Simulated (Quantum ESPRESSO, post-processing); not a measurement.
# ZrO2, fluorite type, strained in the (001) plane: a series in biaxial strain in the plane, part 7 of 7

Wanted: a table for ZrO2, fluorite type, strained in the (001) plane against biaxial strain in the plane, and what can be fitted to it.

Quantum ESPRESSO 7.5; plane-wave DFT, PBE, GBRV ultrasoft pseudopotentials.

So far. Step 9 (Variable-cell relaxation, 3 %):  The last row is no step: it is a fresh SCF in the final cell with a new plane-wave basis, +1 meV from the row before.

## (12) Relaxing cell and ions, 4 %

Contents of m8.relax.in:

```
&control
  prefix = 'm8.relax'
  outdir = './out'
  pseudo_dir = './pseudo'
  nstep = 40
  forc_conv_thr = 0.001
  calculation = 'vc-relax'
/
&system
  ibrav = 0
  nat = 6
  ntyp = 2
  ecutwfc = 50
  ecutrho = 250
  occupations = 'fixed'
/
&electrons
  conv_thr = 1e-10
  mixing_beta = 0.6
  electron_maxstep = 120
/
&ions
/
&cell
  cell_dofree = 'z'
  press_conv_thr = 0.3
/
ATOMIC_SPECIES
  Zr  91.2240  zr_pbe_v1.uspp.F.UPF
  O   15.9990  o_pbe_v1.2.uspp.F.UPF
CELL_PARAMETERS angstrom
  3.76168375336000 0.00000000000000 0.00000000000000
  0.00000000000000 3.76168375336000 0.00000000000000
  0.00000000000000 0.00000000000000 5.11520831100000
ATOMIC_POSITIONS crystal
  Zr  0.000000000000 0.000000000000 0.000000000000
  O   0.500000000000 0.000000000000 0.250000000000
  O   0.000000000000 0.500000000000 0.250000000000
  Zr  0.500000000000 0.500000000000 0.500000000000
  O   0.500000000000 0.000000000000 0.750000000000
  O   0.000000000000 0.500000000000 0.750000000000
K_POINTS automatic
  6 6 6 0 0 0
```

On the command line:

```bash
$ OMP_NUM_THREADS=1 mpirun -n 4 pw.x -nk 4 -in m8.relax.in > m8.relax.out
```

The log of the run:

```text
[banner, memory and clock lines left out]
Program PWSCF v.7.5 starts
[...]
Message from routine setup:
[...]
number of electrons       =        48.00
     number of Kohn-Sham states=           24
     kinetic-energy cutoff     =      50.0000  Ry
     charge density cutoff     =     250.0000  Ry
[...]
number of k points=    40
[...]
Dense  grid:    32549 G-vectors     FFT dimensions: (  36,  36,  50)
[...]
negative rho (up, down):  1.218E-01 0.000E+00
     Starting wfcs are   42 randomized atomic wfcs
[...]
negative rho (up, down):  1.253E-01 0.000E+00
[...]
estimated scf accuracy    <       2.42947216 Ry
[...]
negative rho (up, down):  1.262E-01 0.000E+00
[...]
estimated scf accuracy    <       3.69129264 Ry
[...]
negative rho (up, down):  1.274E-01 0.000E+00
[...]
estimated scf accuracy    <       0.01805150 Ry
[...]
negative rho (up, down):  1.291E-01 0.000E+00
[...]
estimated scf accuracy    <       0.03295591 Ry
[...]
negative rho (up, down):  1.296E-01 0.000E+00
[...]
estimated scf accuracy    <       0.00038491 Ry
[...]
negative rho (up, down):  1.295E-01 0.000E+00
[...]
estimated scf accuracy    <       0.00000923 Ry
[...]
negative rho (up, down):  1.295E-01 0.000E+00
[...]
estimated scf accuracy    <       0.00000977 Ry
[...]
negative rho (up, down):  1.295E-01 0.000E+00
[...]
estimated scf accuracy    <       0.00000066 Ry
[...]
negative rho (up, down):  1.295E-01 0.000E+00
[...]
estimated scf accuracy    <       0.00000239 Ry
[...]
negative rho (up, down):  1.295E-01 0.000E+00
[...]
estimated scf accuracy    <       0.00000026 Ry
[...]
negative rho (up, down):  1.295E-01 0.000E+00
[...]
estimated scf accuracy    <       0.00000002 Ry
[...]
negative rho (up, down):  1.295E-01 0.000E+00
[...]
estimated scf accuracy    <       0.00000002 Ry
[...]
negative rho (up, down):  1.295E-01 0.000E+00
[...]
estimated scf accuracy    <          2.2E-09 Ry
[...]
negative rho (up, down):  1.295E-01 0.000E+00
[...]
estimated scf accuracy    <          5.7E-10 Ry
[...]
negative rho (up, down):  1.295E-01 0.000E+00
[...]
estimated scf accuracy    <          2.8E-10 Ry
[...]
negative rho (up, down):  1.295E-01 0.000E+00
[...]
highest occupied level (ev):    11.0555
!    total energy              =    -328.37866701 Ry
     estimated scf accuracy    <          1.1E-11 Ry
[...]
one-electron contribution =     -58.92981249 Ry
     hartree contribution      =      57.34186612 Ry
     xc contribution           =     -64.77575186 Ry
     ewald contribution        =    -262.01496878 Ry
     convergence has been achieved in  16 iterations
     negative rho (up, down):  1.295E-01 0.000E+00
[...]
Total force =     0.000000     Total SCF correction =     0.000000
[...]
negative rho (up, down):  1.295E-01 0.000E+00
[...]
negative rho (up, down):  1.293E-01 0.000E+00
[...]
negative rho (up, down):  1.293E-01 0.000E+00
[...]
estimated scf accuracy    <       0.00005145 Ry
[...]
negative rho (up, down):  1.292E-01 0.000E+00
[...]
estimated scf accuracy    <       0.00000838 Ry
[...]
negative rho (up, down):  1.292E-01 0.000E+00
[...]
estimated scf accuracy    <       0.00000159 Ry
[...]
negative rho (up, down):  1.293E-01 0.000E+00
[...]
estimated scf accuracy    <       0.00000007 Ry
[...]
negative rho (up, down):  1.293E-01 0.000E+00
[...]
estimated scf accuracy    <       0.00000005 Ry
[...]
negative rho (up, down):  1.293E-01 0.000E+00
[...]
estimated scf accuracy    <       0.00000003 Ry
[...]
negative rho (up, down):  1.293E-01 0.000E+00
[...]
estimated scf accuracy    <          1.4E-09 Ry
[...]
negative rho (up, down):  1.293E-01 0.000E+00
[...]
estimated scf accuracy    <          5.0E-10 Ry
[...]
negative rho (up, down):  1.293E-01 0.000E+00
[...]
estimated scf accuracy    <          2.5E-10 Ry
[...]
negative rho (up, down):  1.293E-01 0.000E+00
[...]
highest occupied level (ev):    11.2790
!    total energy              =    -328.37977443 Ry
     estimated scf accuracy    <          1.1E-12 Ry
[...]
one-electron contribution =     -57.71240781 Ry
     hartree contribution      =      57.02247207 Ry
     xc contribution           =     -64.81697907 Ry
     ewald contribution        =    -262.87285961 Ry
     convergence has been achieved in  10 iterations
     negative rho (up, down):  1.293E-01 0.000E+00
[...]
Total force =     0.000000     Total SCF correction =     0.000000
[...]
negative rho (up, down):  1.293E-01 0.000E+00
[...]
negative rho (up, down):  1.292E-01 0.000E+00
[...]
negative rho (up, down):  1.292E-01 0.000E+00
[...]
estimated scf accuracy    <       0.00000505 Ry
[...]
negative rho (up, down):  1.292E-01 0.000E+00
[...]
estimated scf accuracy    <       0.00000095 Ry
[...]
negative rho (up, down):  1.292E-01 0.000E+00
[...]
estimated scf accuracy    <       0.00000016 Ry
[...]
negative rho (up, down):  1.292E-01 0.000E+00
[...]
estimated scf accuracy    <          7.7E-09 Ry
[...]
negative rho (up, down):  1.292E-01 0.000E+00
[...]
estimated scf accuracy    <          6.1E-09 Ry
[...]
negative rho (up, down):  1.292E-01 0.000E+00
[...]
estimated scf accuracy    <          2.9E-09 Ry
[...]
negative rho (up, down):  1.292E-01 0.000E+00
[...]
estimated scf accuracy    <          1.0E-10 Ry
[...]
negative rho (up, down):  1.292E-01 0.000E+00
[...]
estimated scf accuracy    <          1.2E-11 Ry
[...]
negative rho (up, down):  1.292E-01 0.000E+00
[...]
estimated scf accuracy    <          3.6E-12 Ry
[...]
negative rho (up, down):  1.292E-01 0.000E+00
[...]
highest occupied level (ev):    11.3495
!    total energy              =    -328.37983757 Ry
     estimated scf accuracy    <          4.4E-13 Ry
[...]
one-electron contribution =     -57.33254459 Ry
     hartree contribution      =      56.92310944 Ry
     xc contribution           =     -64.82983266 Ry
     ewald contribution        =    -263.14056976 Ry
     convergence has been achieved in  10 iterations
     negative rho (up, down):  1.292E-01 0.000E+00
[...]
Total force =     0.000000     Total SCF correction =     0.000000
[...]
negative rho (up, down):  1.292E-01 0.000E+00
[...]
negative rho (up, down):  1.292E-01 0.000E+00
[...]
negative rho (up, down):  1.292E-01 0.000E+00
[...]
estimated scf accuracy    <          4.2E-09 Ry
[...]
negative rho (up, down):  1.292E-01 0.000E+00
[...]
estimated scf accuracy    <          8.7E-10 Ry
[...]
negative rho (up, down):  1.292E-01 0.000E+00
[...]
estimated scf accuracy    <          1.5E-10 Ry
[...]
negative rho (up, down):  1.292E-01 0.000E+00
[...]
estimated scf accuracy    <          7.4E-12 Ry
[...]
negative rho (up, down):  1.292E-01 0.000E+00
[...]
estimated scf accuracy    <          3.2E-12 Ry
[...]
negative rho (up, down):  1.292E-01 0.000E+00
[...]
highest occupied level (ev):    11.3475
!    total energy              =    -328.37983763 Ry
     estimated scf accuracy    <          7.6E-14 Ry
[...]
one-electron contribution =     -57.34350467 Ry
     hartree contribution      =      56.92597871 Ry
     xc contribution           =     -64.82946330 Ry
     ewald contribution        =    -263.13284836 Ry
     convergence has been achieved in   6 iterations
     negative rho (up, down):  1.292E-01 0.000E+00
[...]
Total force =     0.000000     Total SCF correction =     0.000000
[...]
negative rho (up, down):  1.292E-01 0.000E+00
[...]
number of electrons       =        48.00
     number of Kohn-Sham states=           24
     kinetic-energy cutoff     =      50.0000  Ry
     charge density cutoff     =     250.0000  Ry
[...]
number of k points=    40
[...]
Dense  grid:    32165 G-vectors     FFT dimensions: (  36,  36,  50)
[...]
negative rho (up, down):  1.215E-01 0.000E+00
     Starting wfcs are   42 randomized atomic wfcs
[...]
negative rho (up, down):  1.250E-01 0.000E+00
[...]
estimated scf accuracy    <       2.36725967 Ry
[...]
negative rho (up, down):  1.260E-01 0.000E+00
[...]
estimated scf accuracy    <       3.30440417 Ry
[...]
negative rho (up, down):  1.273E-01 0.000E+00
[...]
estimated scf accuracy    <       0.01560588 Ry
[...]
negative rho (up, down):  1.287E-01 0.000E+00
[...]
estimated scf accuracy    <       0.03469356 Ry
[...]
negative rho (up, down):  1.293E-01 0.000E+00
[...]
estimated scf accuracy    <       0.00003653 Ry
[...]
negative rho (up, down):  1.292E-01 0.000E+00
[...]
estimated scf accuracy    <       0.00011594 Ry
[...]
negative rho (up, down):  1.291E-01 0.000E+00
[...]
estimated scf accuracy    <       0.00006128 Ry
[...]
negative rho (up, down):  1.291E-01 0.000E+00
[...]
estimated scf accuracy    <       0.00003183 Ry
[...]
negative rho (up, down):  1.292E-01 0.000E+00
[...]
estimated scf accuracy    <       0.00000967 Ry
[...]
negative rho (up, down):  1.292E-01 0.000E+00
[...]
estimated scf accuracy    <       0.00000065 Ry
[...]
negative rho (up, down):  1.292E-01 0.000E+00
[...]
estimated scf accuracy    <       0.00000004 Ry
[...]
negative rho (up, down):  1.292E-01 0.000E+00
[...]
estimated scf accuracy    <       0.00000002 Ry
[...]
negative rho (up, down):  1.292E-01 0.000E+00
[...]
estimated scf accuracy    <          3.1E-10 Ry
[...]
negative rho (up, down):  1.292E-01 0.000E+00
[...]
estimated scf accuracy    <          4.0E-10 Ry
[...]
negative rho (up, down):  1.292E-01 0.000E+00
[...]
estimated scf accuracy    <          6.7E-11 Ry
[...]
negative rho (up, down):  1.292E-01 0.000E+00
[...]
highest occupied level (ev):    11.3478
!    total energy              =    -328.37973946 Ry
     estimated scf accuracy    <          2.3E-13 Ry
[...]
one-electron contribution =     -57.34335716 Ry
     hartree contribution      =      56.92589861 Ry
     xc contribution           =     -64.82943255 Ry
     ewald contribution        =    -263.13284836 Ry
     convergence has been achieved in  16 iterations
     negative rho (up, down):  1.292E-01 0.000E+00
[...]
Total force =     0.000000     Total SCF correction =     0.000000
[...]
negative rho (up, down):  1.292E-01 0.000E+00
[...]
```

It took 43 s on 4 MPI ranks of AMD EPYC 9R14 (Zen 4), shared host; peak memory 0.43 GiB; 2.8 min of CPU time.

Step by step:

| step | energy less that of the first step (eV) | largest force (eV/Å) | volume (Å³) |
| --- | --- | --- | --- |
| 1 | 0.0000 | 0.0000 | 72.38 |
| 2 | -0.0151 | 0.0000 | 71.69 |
| 3 | -0.0159 | 0.0000 | 71.48 |
| 4 | -0.0159 | 0.0000 | 71.48 |
| 5 | -0.0146 | 0.0000 | 71.48 |

| conventional cell, symmetrised | before | after | change |
| --- | --- | --- | --- |
| a (Å) | 3.762 | 3.762 | -0.0 % |
| b (Å) | 3.762 | 3.762 | -0.0 % |
| c (Å) | 5.115 | 5.052 | -1.2 % |
| volume (Å³/atom) | 12.06 | 11.91 | -1.2 % |

Final coordinates:

```xyz
6
Lattice="3.7617 0.0000 0.0000 0.0000 3.7617 0.0000 0.0000 0.0000 5.0517" Properties=species:S:1:pos:R:3 pbc="T T T"
Zr    0.0000    0.0000    0.0000
O     1.8808    0.0000    1.2629
O     0.0000    1.8808    1.2629
Zr    1.8808    1.8808    2.5258
O     1.8808    0.0000    3.7888
O     0.0000    1.8808    3.7888
```

 The last row is no step: it is a fresh SCF in the final cell with a new plane-wave basis, +1 meV from the row before.

Read from the output:

* free energy: -4467.8340 eV
* valence top, on the run's zero: 11.35 eV

## (13) Ground state, 4 %

Contents of m8.scf.in:

```
&control
  prefix = 'm8.scf'
  outdir = './out'
  pseudo_dir = './pseudo'
  calculation = 'scf'
  tprnfor = .true.
/
&system
  ibrav = 0
  nat = 6
  ntyp = 2
  ecutwfc = 40
  ecutrho = 200
  occupations = 'fixed'
  nbnd = 28
/
&electrons
  conv_thr = 1e-09
  mixing_beta = 0.6
  electron_maxstep = 120
/
ATOMIC_SPECIES
  Zr  91.2240  zr_pbe_v1.uspp.F.UPF
  O   15.9990  o_pbe_v1.2.uspp.F.UPF
CELL_PARAMETERS angstrom
  3.76168375300000 0.00000000000000 0.00000000000000
  0.00000000000000 3.76168375300000 0.00000000000000
  0.00000000000000 0.00000000000000 5.05168272000000
ATOMIC_POSITIONS crystal
  Zr  0.000000000000 0.000000000000 0.000000000000
  O   0.500000000000 0.000000000000 0.250000000100
  O   0.000000000000 0.500000000000 0.250000000100
  Zr  0.500000000000 0.500000000000 0.500000000000
  O   0.500000000000 0.000000000000 0.749999999900
  O   0.000000000000 0.500000000000 0.749999999900
K_POINTS automatic
  6 6 6 0 0 0
```

On the command line:

```bash
$ OMP_NUM_THREADS=1 mpirun -n 4 pw.x -nk 4 -in m8.scf.in > m8.scf.out
```

The log of the run:

```text
[banner, memory and clock lines left out]
Program PWSCF v.7.5 starts
[...]
Message from routine setup:
[...]
number of electrons       =        48.00
     number of Kohn-Sham states=           28
     kinetic-energy cutoff     =      40.0000  Ry
     charge density cutoff     =     200.0000  Ry
[...]
number of k points=    40
[...]
Dense  grid:    23027 G-vectors     FFT dimensions: (  32,  32,  45)
[...]
negative rho (up, down):  1.269E-01 0.000E+00
     Starting wfcs are   42 randomized atomic wfcs
[...]
negative rho (up, down):  1.312E-01 0.000E+00
[...]
estimated scf accuracy    <       2.41455746 Ry
[...]
negative rho (up, down):  1.317E-01 0.000E+00
[...]
estimated scf accuracy    <       3.84604709 Ry
[...]
negative rho (up, down):  1.331E-01 0.000E+00
[...]
estimated scf accuracy    <       0.02829051 Ry
[...]
negative rho (up, down):  1.349E-01 0.000E+00
[...]
estimated scf accuracy    <       0.02806867 Ry
[...]
negative rho (up, down):  1.358E-01 0.000E+00
[...]
estimated scf accuracy    <       0.00066318 Ry
[...]
negative rho (up, down):  1.356E-01 0.000E+00
[...]
estimated scf accuracy    <       0.00073530 Ry
[...]
negative rho (up, down):  1.356E-01 0.000E+00
[...]
estimated scf accuracy    <       0.00003499 Ry
[...]
negative rho (up, down):  1.356E-01 0.000E+00
[...]
estimated scf accuracy    <       0.00006593 Ry
[...]
negative rho (up, down):  1.357E-01 0.000E+00
[...]
estimated scf accuracy    <       0.00001113 Ry
[...]
negative rho (up, down):  1.357E-01 0.000E+00
[...]
estimated scf accuracy    <       0.00000911 Ry
[...]
negative rho (up, down):  1.357E-01 0.000E+00
[...]
estimated scf accuracy    <       0.00000101 Ry
[...]
negative rho (up, down):  1.357E-01 0.000E+00
[...]
highest occupied, lowest unoccupied level (ev):    11.3486   13.9026
!    total energy              =    -328.37837471 Ry
     estimated scf accuracy    <          8.6E-10 Ry
[...]
one-electron contribution =     -57.34198652 Ry
     hartree contribution      =      56.92537243 Ry
     xc contribution           =     -64.82891224 Ry
     ewald contribution        =    -263.13284837 Ry
     convergence has been achieved in  12 iterations
     negative rho (up, down):  1.357E-01 0.000E+00
[...]
Total force =     0.000004     Total SCF correction =     0.000003
[...]
```

Wall time 7.5 s (4 MPI ranks); peak memory 0.36 GiB.

Numbers from this step:

| Property | Result |
| --- | --- |
| free energy | -4467.8154 eV |
| conduction bottom, on the run's zero | 13.90 eV |
| gap by band count | 2.554 eV |

## (14) Complex bands with pwcond.x, 4 %

Contents of m8.cbs.in:

```
&inputcond
  outdir = './out'
  prefixl = 'm8.scf'
  band_file = 'm8.cbs'
  ikind = 0
  ewind = 4.0
  epsproj = 1e-05
  nz1 = 7
  energy0 = 5.55
  denergy = -0.15
/
3
  0.00000000 0.00000000 1.00000000
  0.50000000 0.00000000 1.00000000
  0.50000000 0.50000000 1.00000000
45
```

On the command line:

```bash
$ OMP_NUM_THREADS=1 mpirun -n 4 pwcond.x -in m8.cbs.in > m8.cbs.out
```

The log of the run:

```text
[banner, memory and clock lines left out]
Program PWCOND v.7.5 starts
[citation notice left out]

[...]
./out/m8.scf.save/

[...]
negative rho (up, down):  1.357E-01 0.000E+00
     Reading collected, re-writing distributed wavefunctions

===== INPUT FILE containing the left lead =====

     GEOMETRY:

     lattice parameter (alat)  =       7.1086  a.u.
     the volume                =     482.3888 (a.u.)^3
     the cross section         =      50.5315 (a.u.)^2
     l of the unit cell        =       1.3429 (alat)
[...]
0.1324140   0.0000000   5.4000000
 Left moving states:
   k1(2pi/a)   k2(2pi/a)   E-Ef (eV)
  -0.1324141   0.0000000   5.4000000
[... further energies and points left out ...]
---  E-Ef =   -0.9000000  k =    0.5000000   0.5000000
---  ie =         44  ik =          3
 Nchannels of the left tip =            0
 Right moving states:
   k1(2pi/a)   k2(2pi/a)   E-Ef (eV)
 Left moving states:
   k1(2pi/a)   k2(2pi/a)   E-Ef (eV)

---  E-Ef =   -1.0500000  k =    0.5000000   0.5000000
---  ie =         45  ik =          3
 Nchannels of the left tip =            0
 Right moving states:
   k1(2pi/a)   k2(2pi/a)   E-Ef (eV)
 Left moving states:
   k1(2pi/a)   k2(2pi/a)   E-Ef (eV)

[...]
```

Run time: 82 s. Hardware: 4 MPI ranks; peak memory 0.32 GiB.

K across = (0, 0) in the cell's reciprocal vectors; values within 0.0025 1/Å of each other count once, columns are sorted by size at each energy, a dash where no further value was kept. Im kz of the slowest decaying states against energy, zero at the highest filled level of the SCF mesh:

| energy (eV) | decay 1 (Å⁻¹) | decay 2 (Å⁻¹) | decay 3 (Å⁻¹) |
| --- | --- | --- | --- |
| -1.05 | 0.934 | 0.996 | 1.22 |
| -0.75 | 0.371 | 0.909 | 0.968 |
| -0.60 | 0.434 | 0.897 | 0.953 |
| -0.30 | 0.092 | 0.517 | 0.87 |
| -0.15 | 0.131 | 0.547 | 0.856 |
| 0.00 | 0.014 | 0.159 | 0.572 |
| 0.15 | 0.104 | 0.181 | 0.594 |
| 0.30 | 0.145 | 0.2 | 0.613 |
| 0.60 | 0.198 | 0.228 | 0.644 |
| 0.75 | 0.218 | 0.238 | 0.657 |
| 1.05 | 0.25 | 0.255 | 0.678 |
| 1.20 | 0.261 | 0.687 | 0.705 |
| 1.50 | 0.268 | 0.282 | 0.662 |
| 1.65 | 0.268 | 0.291 | 0.638 |
| 1.95 | 0.264 | 0.303 | 0.551 |
| 2.10 | 0.257 | 0.308 | 0.482 |
| 2.40 | 0.23 | 0.286 | 0.314 |
| 2.55 | 0.048 | 0.205 | 0.316 |
| 2.85 | 0.079 | 0.316 | 0.333 |
| 3.00 | 0.247 | 0.315 | 0.467 |
| 3.30 | 0.309 | 0.427 | 0.724 |
| 3.45 | 0.304 | 0.411 | 0.721 |
| 3.75 | 0.197 | 0.29 | 0.383 |
| 3.90 | 0.262 | 0.281 | 0.37 |
| 4.20 | 0.257 | 0.288 | 0.337 |
| 4.35 | 0.242 | 0.33 | 0.356 |
| 4.65 | 0.2 | 0.3 | 0.397 |
| 4.80 | 0.17 | 0.282 | 0.409 |
| 5.10 | 0.06 | 0.238 | 0.427 |
| 5.25 | 0.209 | 0.434 | 0.566 |
| 5.55 | 0.121 | 0.442 | 0.582 |

## (15) The series side by side

The series in one table, energies over the lowest:

| biaxial strain in the plane | energy (eV) | gap on the mesh (eV) | peak of the slowest decay at Γ (1/Å) | energy of that peak over the valence top (eV) | peak of the slowest decay at (1/2, 0) (1/Å) | peak of the slowest decay at (1/2, 1/2) (1/Å) |
| --- | --- | --- | --- | --- | --- | --- |
| -4 % | 0.4285 | 2.876 | 0.266 | 1.05 | - | - |
| -3 % | 0.2379 | 3.027 | 0.268 | 1.2 | 0.46 | 0.524 |
| -2 % | 0.1050 | 3.151 | 0.269 | 1.35 | 0.464 | - |
| -1 % | 0.0267 | 3.25 | 0.27 | 1.5 | 0.469 | 0.535 |
| 0 % | 0.0000 | 3.325 | 0.271 | 1.65 | 0.474 | 0.539 |
| 1 % | 0.0219 | 3.124 | 0.271 | 1.65 | 0.477 | 0.541 |
| 2 % | 0.0897 | 2.929 | 0.27 | 1.65 | 0.481 | 0.542 |
| 3 % | 0.2007 | 2.738 | 0.27 | 1.65 | 0.48 | 0.542 |
| 4 % | 0.3524 | 2.554 | 0.268 | 1.5 | 0.481 | 0.542 |

## (16) The arithmetic

Within ±2 % E = 243.4 eV × ε². With E = V M ε² for equal strain along both axes, M = 243.4/66.92 Å³ × 160.2 = 583 GPa.

## (17) Outcome

- gap on the mesh, at -4 % and at 4 %: 2.88, 2.55 eV
- peak of the slowest decay at Γ, at -4 % and at 4 %: 0.27, 0.27 1/Å
- energy of that peak over the valence top, at -4 % and at 4 %: 1.05, 1.50 eV
- peak of the slowest decay at (1/2, 0), at -3 % and at 4 %: 0.46, 0.48 1/Å
- biaxial modulus, with c free: 583 GPa

What this shows: The series holds 9 members (PBE, GBRV ultrasoft). From -4 % to 4 % the gap on the mesh goes from 2.88 to 2.55 eV by way of 3.32 at 0 %. Strain of either sign splits the degenerate band edges, which is one way to get a peak at zero. From -4 % to 4 % the peak of the slowest decay at Γ goes from 0.27 to 0.27 1/Å by way of 0.27 at 0 %. From -4 % to 4 % the energy of that peak over the valence top goes from 1.05 to 1.50 eV by way of 1.65 at 0 %. From -3 % to 4 % the peak of the slowest decay at (1/2, 0) goes from 0.46 to 0.48 1/Å, not quite steadily. Atoms keep their symmetric sites, so polar or tilted distortions are left out; semilocal gaps and decay constants are too small; no spin-orbit coupling; three points across.

[Logs are printed without paths, hosts, clocks, repeated set-up lines and the standing remarks that a program may print on its own settings, such as how far it seeks lower states.]

[Hosts, paths, dates, database ids (printed as entryN), source tags and the programs' standing remarks are cut or masked in the printed files.]

[Maps of the electrostatic potential energy from the unnamed code leave out the sawtooth potential of an applied field or a dipole correction, so their vacuum need not be flat; planar profiles and work functions include it.]
